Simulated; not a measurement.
# MgSe/KF: a barrier between doped leads

How does the resistance of MgSe/KF depend on the carrier density? The lead is MgSe rock salt(001) and the layer set into it KF rock salt(001), on a common net of side 3.833 Å (-1.6 % and +0.0 % against typed lattice constants near PBE's). Layer spacings come from each crystal relaxed along the normal on that net, and the joins take the mean spacing. The first steps treat the bulk crystals alone. r2SCAN has lattice constants of its own, so the true strain differs.

Method: r2SCAN DFT, plane waves, PAW files, in the first sound run; inputs show where later runs differ.

This is a report of a sequence of runs, with most program output left out.

### 1. Set-up

It takes space group Fm-3m (No. 225, cubic). Conventional cell: a = 5.420 Å, b = 5.420 Å, c = 5.420 Å, α = 90.00°, β = 90.00°, γ = 90.00°. Nearest to F lie 6 K at 2.71 Å. Nearest to K lie 6 F at 2.71 Å. Farther neighbours and most contacts between anions are not listed.

### 2. Relaxing along the normal, strain 0.0001, crystal KF rock salt(001)

The crystal is held to the common net and relaxed along the normal.

The input, input.yaml:

```yaml
crystal:
  lattice:
    - [3.833, 0.0, 0.0]
    - [0.0, 3.833, 0.0]
    - [0.0, 0.0, 5.4195235908]
  atoms:
    - { symbol: F, position: [0.0, 0.0, 0.0] }
    - { symbol: K, position: [0.5, 0.5, 0.0] }
    - { symbol: F, position: [0.5, 0.5, 0.5] }
    - { symbol: K, position: [0.0, 0.0, 0.5] }
kpoints:
  mp_grid: { grid: [6, 6, 4] }
scf:
  occupations: { method: fixed }
  max_iter: 120
hamiltonian:
  xc: r2scan
output: {}
relax:
  f_tol: 0.01
  max_steps: 40
  cell: { fix: [a, b, angles] }
```

Started as:

```
$ dft run input.yaml --threads 4 --pin off --max-ram 16384MiB --backend cpu --events-out ev --progress --plain --runs-dir out
```

Run time: 6.5 s. Hardware: 4 threads of Arm Neoverse V2, shared host; peak memory 0.53 GiB.

The steps of the relaxation:

| step | energy less that of the first step (eV) | largest force component (eV/Å) | pressure (GPa) | volume (Å³) |
| --- | --- | --- | --- | --- |
| 1 | 0.0000 | 0.0000 | -1.75 | 79.62 |
| 2 | -0.0121 | 0.0000 | -1.09 | 77.87 |
| 3 | -0.0124 | 0.0000 | -0.94 | 77.53 |
| 4 | -0.0124 | 0.0000 | -0.96 | 77.58 |
| 5* | -0.0117 | 0.0000 | -0.96 | 77.58 |

Relaxation steps marked * repeat the geometry before them on a plane-wave basis chosen anew for their cell, so energy and pressure can jump there.

The run keeps the 32 symmetry operations that it works with, so distortions that break them were not tested.

| cell as run | before | after | change |
| --- | --- | --- | --- |
| a (Å) | 3.833 | 3.833 | +0.0 % |
| b (Å) | 3.833 | 3.833 | +0.0 % |
| c (Å) | 5.420 | 5.281 | -2.6 % |
| volume (Å³/atom) | 19.91 | 19.40 | -2.6 % |

Final coordinates:

```xyz
4
Lattice="3.8330 0.0000 0.0000 0.0000 3.8330 0.0000 0.0000 0.0000 5.2808" Properties=species:S:1:pos:R:3 pbc="T T T"
F     0.0000    0.0000    0.0000
K     1.9165    1.9165    0.0000
F     1.9165    1.9165    2.6404
K     0.0000    0.0000    2.6404
```

This step gave:

| Property | Result |
| --- | --- |
| free energy | -4710.3696 eV |
| Fermi energy | 0.8298 eV |
| pressure | -0.9562 GPa |

The cell shrank by 2.6 % in volume.

### 3. The bulk crystal and its band edges, strain 0.0001, crystal KF rock salt(001)

The band edges of this cell are searched, off the mesh as well.

The input, input.yaml:

```yaml
crystal:
  lattice:
    - [3.833, 0.0, 0.0]
    - [0.0, 3.833, 0.0]
    - [0.0, 0.0, 5.2807891145]
  atoms:
    - { symbol: F, position: [0.0, 0.0, 0.0] }
    - { symbol: K, position: [0.5, 0.5, 0.0] }
    - { symbol: F, position: [0.5, 0.5, 0.5] }
    - { symbol: K, position: [0.0, 0.0, 0.5] }
kpoints:
  mp_grid: { grid: [6, 6, 6] }
  band_path: { path: [VBM, CBM], npoints: 24 }
scf:
  occupations: { method: fixed }
  max_iter: 120
hamiltonian:
  xc: r2scan
output:
  eigenvalues: true
checkpoint:
  write: KF.run
  compress: false
  write_wavefunctions: false
```

Elapsed: 4.8 s, on 4 threads; peak memory 0.48 GiB.

This step gave:

- Fermi energy: 0.8300 eV
- gap on the k-mesh: 6.711 eV
- gap on path: 6.711 eV, by band count; negative where bands overlap
- edge places on path: 0, 0 1/A along the path

Levels at VBM (eV): -0.19, -0.10, -0.10, -0.04, -0.04, 0.00, 6.71.

The searched edges give 6.71 eV, as on the mesh.

### 4. Relaxing along the normal, strain -0.0162, crystal MgSe rock salt(001)

System of this step: MgSe. The structure is tetragonal, space group I4/mmm (No. 139). Conventional cell: a = 3.833 Å, b = 3.833 Å, c = 5.573 Å, α = 90.00°, β = 90.00°, γ = 90.00°. Se has 6 Mg at 2.71 to 2.79 Å nearest. Mg has 6 Se at 2.71 to 2.79 Å nearest. Farther neighbours and most contacts between anions are not listed.

The input, input.yaml:

```yaml
crystal:
  lattice:
    - [3.833, 0.0, 0.0]
    - [0.0, 3.833, 0.0]
    - [0.0, 0.0, 5.5725235908]
  atoms:
    - { symbol: Se, position: [0.0, 0.0, 0.0] }
    - { symbol: Mg, position: [0.5, 0.5, 0.0] }
    - { symbol: Se, position: [0.5, 0.5, 0.5] }
    - { symbol: Mg, position: [0.0, 0.0, 0.5] }
kpoints:
  mp_grid: { grid: [6, 6, 4] }
scf:
  occupations: { method: fixed }
  max_iter: 120
hamiltonian:
  xc: r2scan
output: {}
relax:
  f_tol: 0.01
  max_steps: 40
  cell: { fix: [a, b, angles] }
```

Run time: 7.9 s. Hardware: 4 threads; peak memory 0.59 GiB; 28 s of CPU time.

Step by step:

| step | energy less that of the first step (eV) | largest force component (eV/Å) | pressure (GPa) | volume (Å³) |
| --- | --- | --- | --- | --- |
| 1 | 0.0000 | 0.0000 | 0.16 | 81.87 |
| 2 | -0.0048 | 0.0000 | 0.91 | 80.89 |
| 3 | -0.0049 | 0.0000 | 0.96 | 80.83 |
| 4* | -0.0048 | 0.0000 | 0.96 | 80.83 |

Relaxation steps marked * repeat the geometry before them on a plane-wave basis chosen anew for their cell, so energy and pressure can jump there.

The run keeps the 32 symmetry operations that it works with, so distortions that break them were not tested.

| conventional cell, symmetrised | before | after | change |
| --- | --- | --- | --- |
| a (Å) | 3.833 | 3.833 | +0.0 % |
| b (Å) | 3.833 | 3.833 | +0.0 % |
| c (Å) | 5.573 | 5.502 | -1.3 % |
| volume (Å³/atom) | 20.47 | 20.21 | -1.3 % |

Final coordinates:

```cif
data_structure
_symmetry_space_group_name_H-M 'P 1'
_symmetry_Int_Tables_number 1
_cell_length_a 3.8330
_cell_length_b 3.8330
_cell_length_c 5.5017
_cell_angle_alpha 90.000
_cell_angle_beta 90.000
_cell_angle_gamma 90.000
_cell_volume 80.83
loop_
_atom_site_label
_atom_site_type_symbol
_atom_site_fract_x
_atom_site_fract_y
_atom_site_fract_z
_atom_site_occupancy
Se1 Se 0.00000 0.00000 0.00000 1
Mg2 Mg 0.50000 0.50000 0.00000 1
Se3 Se 0.50000 0.50000 0.50000 1
Mg4 Mg 0.00000 0.00000 0.50000 1
```

This step gave:

| Quantity | Value |
| --- | --- |
| free energy | -14814.9028 eV |
| Fermi energy | 7.584 eV |
| pressure | 0.9582 GPa |

The cell shrank by 1.3 % in volume.

### 5. The bulk crystal and its band edges, strain -0.0162, crystal MgSe rock salt(001)

The band edges of the next crystal.

The input, input.yaml:

```yaml
crystal:
  lattice:
    - [3.833, 0.0, 0.0]
    - [0.0, 3.833, 0.0]
    - [0.0, 0.0, 5.5017358455]
  atoms:
    - { symbol: Se, position: [0.0, 0.0, 0.0] }
    - { symbol: Mg, position: [0.5, 0.5, 0.0] }
    - { symbol: Se, position: [0.5, 0.5, 0.5] }
    - { symbol: Mg, position: [0.0, 0.0, 0.5] }
kpoints:
  mp_grid: { grid: [6, 6, 6] }
  band_path: { path: [VBM, CBM], npoints: 24 }
scf:
  occupations: { method: fixed }
  max_iter: 120
hamiltonian:
  xc: r2scan
output:
  eigenvalues: true
checkpoint:
  write: MgSe.run
  compress: false
  write_wavefunctions: false
```

It took 8.4 s on 4 threads; peak memory 0.55 GiB; 31 s of CPU time.

This step gave:

```yaml
free_energy: -14814.9029 eV
gap_on_the_k_mesh: 2.430 eV
gap_on_path: 2.430 eV, by band count; negative where bands overlap
edge_places_on_path: 0, 1.159 1/A along the path
```

Electronic bands along the path, in eV, zero at the Fermi level (highest filled level under fixed occupations); v1 is the highest filled band, c1 the lowest empty one:

| point | v4 | v3 | v2 | v1 | c1 | c2 | c3 | c4 |
| --- | --- | --- | --- | --- | --- | --- | --- | --- |
| VBM | -1.83 | -0.07 | -0.07 | 0.00 | 2.51 | 3.49 | 4.51 | 7.88 |
| halfway | -2.76 | -2.60 | -1.17 | -1.06 | 4.76 | 5.21 | 5.66 | 7.78 |
| CBM | -1.96 | -1.96 | -1.82 | -1.82 | 2.43 | 2.43 | 4.45 | 4.45 |

The searched edges give 2.43 eV, as on the mesh.

### 6. Conductance between doped leads, carrier density 2e20 electrons a cm³

This step: r2SCAN DFT, plane waves, PAW files; ballistic transmission by layer matching, the first crystal as both leads.

System of this step: MgSe (9) / KF (3). The cell holds 24 atoms: 9 Se, 9 Mg, 3 F and 3 K. Cell: a = 3.833 Å, b = 3.833 Å, c = 32.679 Å, α = 90.0°, β = 90.0°, γ = 90.0°. Regions: 0: MgSe, 18 atoms (9 Se and 9 Mg); 1: KF, 6 atoms (3 F and 3 K). The structure's axis is c. The cell carries charge −0.09602.

A background charge fills the lead's band edge, with occupations at 300 K and a denser mesh for the small Fermi surface.

The input, input.yaml:

```yaml
crystal:
  lattice:
    - [3.833, 0.0, 0.0]
    - [0.0, 3.833, 0.0]
    - [0.0, 0.0, 32.6789949765]
  atoms:
    - { symbol: Se, position: [0.0, 0.0, 0.0] }
    - { symbol: Mg, position: [0.5, 0.5, 0.0] }
    - { symbol: Se, position: [0.5, 0.5, 0.0841784738] }
    - { symbol: Mg, position: [0.0, 0.0, 0.0841784738] }
    - { symbol: Se, position: [0.0, 0.0, 0.1683569476] }
    - { symbol: Mg, position: [0.5, 0.5, 0.1683569476] }
    - { symbol: Se, position: [0.5, 0.5, 0.2525354214] }
    - { symbol: Mg, position: [0.0, 0.0, 0.2525354214] }
    - { symbol: Se, position: [0.0, 0.0, 0.3367138952] }
    - { symbol: Mg, position: [0.5, 0.5, 0.3367138952] }
    - { symbol: Se, position: [0.5, 0.5, 0.420892369] }
    - { symbol: Mg, position: [0.0, 0.0, 0.420892369] }
    - { symbol: Se, position: [0.0, 0.0, 0.5050708429] }
    - { symbol: Mg, position: [0.5, 0.5, 0.5050708429] }
    - { symbol: Se, position: [0.5, 0.5, 0.5892493167] }
    - { symbol: Mg, position: [0.0, 0.0, 0.5892493167] }
    - { symbol: Se, position: [0.0, 0.0, 0.6734277905] }
    - { symbol: Mg, position: [0.5, 0.5, 0.6734277905] }
    - { symbol: F, position: [0.5, 0.5, 0.7559159833] }
    - { symbol: K, position: [0.0, 0.0, 0.7559159833] }
    - { symbol: F, position: [0.0, 0.0, 0.8367138952] }
    - { symbol: K, position: [0.5, 0.5, 0.8367138952] }
    - { symbol: F, position: [0.5, 0.5, 0.9175118071] }
    - { symbol: K, position: [0.0, 0.0, 0.9175118071] }
total_charge: -0.09602
kpoints:
  mp_grid: { grid: [12, 12, 3] }
scf:
  occupations: { method: fermi_dirac, width: 0.02585 }
  max_iter: 120
hamiltonian:
  xc: r2scan
output:
  eigenvalues: true
  transmission: { leads: [[8, 10]], kmesh: [24, 24] }
  write_potential: true
  write_density: true
  volumetric_format: npy
```

Elapsed: 21 min, on 4 threads; peak memory 14 GiB.

This step gave:

| Property | Result |
| --- | --- |
| free energy | -73730.5867 eV |
| Fermi energy | 9.331 eV |
| transmission at the Fermi level (a spin, zone mean) | 0.002818 |
| channels of the lower lead | 0.05382 |
| potential step in the lower lead | 12.6 meV |
| ballistic conductance of the lower lead | 2.95e13 S/m² |
| junction conductance | 3.42e11 S/m² |
| error estimates by source, in the log's order | 32.2, 0, 163.1, 193.6, 0.4 % |
| resistance-area product beyond the leads | 2.892 Ω um² |

One spin. Transmission, zone mean against energy, zero at the Fermi level of the second SCF:

| energy (eV) | transmission, zone mean |
| --- | --- |
| -0.259 | 0 |
| -0.233 | 0 |
| -0.207 | 0 |
| -0.181 | 5.4e-6 |
| -0.155 | 4.5e-6 |
| -0.129 | 3.7e-4 |
| -0.103 | 1.2e-4 |
| -0.078 | 5.0e-5 |
| -0.052 | 3.0e-5 |
| -0.026 | 2.6e-5 |
| 0.000 | 0.00282 |
| 0.026 | 4.5e-4 |
| 0.052 | 2.0e-4 |
| 0.078 | 1.2e-4 |
| 0.103 | 4.0e-4 |
| 0.129 | 2.7e-4 |
| 0.155 | 1.9e-4 |
| 0.181 | 1.4e-4 |
| 0.207 | 1.1e-4 |
| 0.233 | 0.00116 |
| 0.259 | 4.1e-4 |

One spin. Open channels, zone mean against energy, zero at the Fermi level of the second SCF:

| energy (eV) | open channels, zone mean |
| --- | --- |
| -0.259 | 0 |
| -0.233 | 0 |
| -0.207 | 0 |
| -0.181 | 0.00347 |
| -0.155 | 0.00347 |
| -0.129 | 0.0243 |
| -0.103 | 0.0260 |
| -0.078 | 0.0260 |
| -0.052 | 0.0399 |
| -0.026 | 0.0399 |
| 0.000 | 0.0538 |
| 0.026 | 0.0747 |
| 0.052 | 0.0747 |
| 0.078 | 0.0747 |
| 0.103 | 0.0816 |
| 0.129 | 0.102 |
| 0.155 | 0.102 |
| 0.181 | 0.102 |
| 0.207 | 0.116 |
| 0.233 | 0.130 |
| 0.259 | 0.144 |

Transmission over k1 and k2. At 0.0000 eV from the Fermi level; zeros and values more than six decades under the largest are shown at that floor.

log10 of the mean of each cell; the least values stand at a floor. Values, 12 rows by 16 columns:
```
-1.5 -1.0 -6.7 -6.7 -6.7 -6.7 -6.7 -6.7 -6.7 -6.7 -6.7 -6.7 -6.7 -6.7 -1.5 -1.0
-6.7 -6.7 -6.7 -6.7 -6.7 -6.7 -6.7 -6.7 -6.7 -6.7 -6.7 -6.7 -6.7 -6.7 -6.7 -6.7
-6.7 -6.7 -6.7 -6.7 -6.7 -6.7 -6.7 -6.7 -6.7 -6.7 -6.7 -6.7 -6.7 -6.7 -6.7 -6.7
-6.7 -6.7 -6.7 -6.7 -6.7 -6.7 -6.7 -6.7 -6.7 -6.7 -6.7 -6.7 -6.7 -6.7 -6.7 -6.7
-6.7 -6.7 -6.7 -6.7 -6.7 -6.7 -6.7 -6.7 -6.7 -6.7 -6.7 -6.7 -6.7 -6.7 -6.7 -6.7
-6.7 -6.7 -6.7 -6.7 -6.7 -6.7 -6.7 -5.1 -4.4 -5.4 -6.7 -6.7 -6.7 -6.7 -6.7 -6.7
-6.7 -6.7 -6.7 -6.7 -6.7 -6.7 -6.7 -6.7 -5.1 -6.7 -6.7 -6.7 -6.7 -6.7 -6.7 -6.7
-6.7 -6.7 -6.7 -6.7 -6.7 -6.7 -6.7 -6.7 -6.7 -6.7 -6.7 -6.7 -6.7 -6.7 -6.7 -6.7
-6.7 -6.7 -6.7 -6.7 -6.7 -6.7 -6.7 -6.7 -6.7 -6.7 -6.7 -6.7 -6.7 -6.7 -6.7 -6.7
-6.7 -6.7 -6.7 -6.7 -6.7 -6.7 -6.7 -6.7 -6.7 -6.7 -6.7 -6.7 -6.7 -6.7 -6.7 -6.7
-1.5 -1.5 -6.7 -6.7 -6.7 -6.7 -6.7 -6.7 -6.7 -6.7 -6.7 -6.7 -6.7 -6.7 -6.7 -1.2
-2.9 -1.2 -6.7 -6.7 -6.7 -6.7 -6.7 -6.7 -6.7 -6.7 -6.7 -6.7 -6.7 -6.7 -1.5 -1.5
```
Columns: k1 (b1) from -0.5 to 0.458; rows upwards: k2 (b2) from -0.5 to 0.458.

Open channels of the lower lead over k1 and k2. At 0.0000 eV from the Fermi level.

Values, 12 rows by 16 columns, each cell a mean:
```
1.17 0.83 0.00 0.00 0.00 0.00 0.00 0.00 0.00 0.00 0.00 0.00 0.00 0.00 0.17 1.17
0.00 0.00 0.00 0.00 0.00 0.00 0.00 0.00 0.00 0.00 0.00 0.00 0.00 0.00 0.00 0.00
0.00 0.00 0.00 0.00 0.00 0.00 0.00 0.00 0.00 0.00 0.00 0.00 0.00 0.00 0.00 0.00
0.00 0.00 0.00 0.00 0.00 0.00 0.00 0.00 0.00 0.00 0.00 0.00 0.00 0.00 0.00 0.00
0.00 0.00 0.00 0.00 0.00 0.00 0.00 0.00 0.00 0.00 0.00 0.00 0.00 0.00 0.00 0.00
0.00 0.00 0.00 0.00 0.00 0.00 0.00 0.33 0.83 0.17 0.00 0.00 0.00 0.00 0.00 0.00
0.00 0.00 0.00 0.00 0.00 0.00 0.00 0.00 0.33 0.00 0.00 0.00 0.00 0.00 0.00 0.00
0.00 0.00 0.00 0.00 0.00 0.00 0.00 0.00 0.00 0.00 0.00 0.00 0.00 0.00 0.00 0.00
0.00 0.00 0.00 0.00 0.00 0.00 0.00 0.00 0.00 0.00 0.00 0.00 0.00 0.00 0.00 0.00
0.00 0.00 0.00 0.00 0.00 0.00 0.00 0.00 0.00 0.00 0.00 0.00 0.00 0.00 0.00 0.00
0.17 0.17 0.00 0.00 0.00 0.00 0.00 0.00 0.00 0.00 0.00 0.00 0.00 0.00 0.00 0.33
2.00 1.00 0.00 0.00 0.00 0.00 0.00 0.00 0.00 0.00 0.00 0.00 0.00 0.00 0.17 1.50
```
Columns: k1 (b1) from -0.5 to 0.458; rows upwards: k2 (b2) from -0.5 to 0.458.

G = 3.4e11 S/m² (1/G = 2.93 Ω µm²). The largest error estimate is 194 %, from the leads' potential steps. In the worse lead the potential repeats within 13 meV, which the program lets pass, though it still puts 194 % of error on the junction's conductance through them.

### 7. Conductance between doped leads, carrier density 1e20 electrons a cm³

Another carrier density.

Changes to input.yaml since step 6:

```diff
@@ -30,3 +30,3 @@
     - { symbol: K, position: [0.0, 0.0, 0.9175118071] }
-total_charge: -0.09602
+total_charge: -0.04801
 kpoints:
```

Run time: 20 min. Hardware: 4 threads; peak memory 14 GiB; 75 min of CPU time.

This step gave:

```yaml
free_energy: -73731.0327 eV
fermi_energy: 9.251 eV
transmission_at_the_fermi_level_a_spin_zone_mean: 3.97e-5
channels_of_the_lower_lead: 0.02604
potential_step_in_the_lower_lead: 8.4 meV
ballistic_conductance_of_the_lower_lead: 1.53e13 S/m²
junction_conductance: 2.77e10 S/m²
error_estimates_by_source_in_the_log_s_order: 3.9, 0, 117.1, 43.3, 17.5 %
resistance_area_product_beyond_the_leads: 36.06 Ω um²
```

One spin. Transmission, zone mean against energy, zero at the Fermi level of the second SCF:

| energy (eV) | transmission, zone mean |
| --- | --- |
| -0.259 | 0 |
| -0.233 | 0 |
| -0.207 | 0 |
| -0.181 | 0 |
| -0.155 | 0 |
| -0.129 | 0 |
| -0.103 | 3.2e-6 |
| -0.078 | 3.4e-6 |
| -0.052 | 1.4e-5 |
| -0.026 | 7.4e-5 |
| 0.000 | 4.0e-5 |
| 0.026 | 2.3e-5 |
| 0.052 | 2.1e-5 |
| 0.078 | 1.9e-5 |
| 0.103 | 3.2e-4 |
| 0.129 | 1.5e-4 |
| 0.155 | 9.2e-5 |
| 0.181 | 9.8e-4 |
| 0.207 | 3.0e-4 |
| 0.233 | 1.7e-4 |
| 0.259 | 1.2e-4 |

[end of part 1 of 2]

[Logs are printed without paths, hosts, clocks, repeated set-up lines and the standing remarks that a program may print on its own settings, such as how far it seeks lower states.]

[Hosts, paths, dates, database ids (printed as entryN), source tags and the programs' standing remarks are cut or masked in the printed files.]
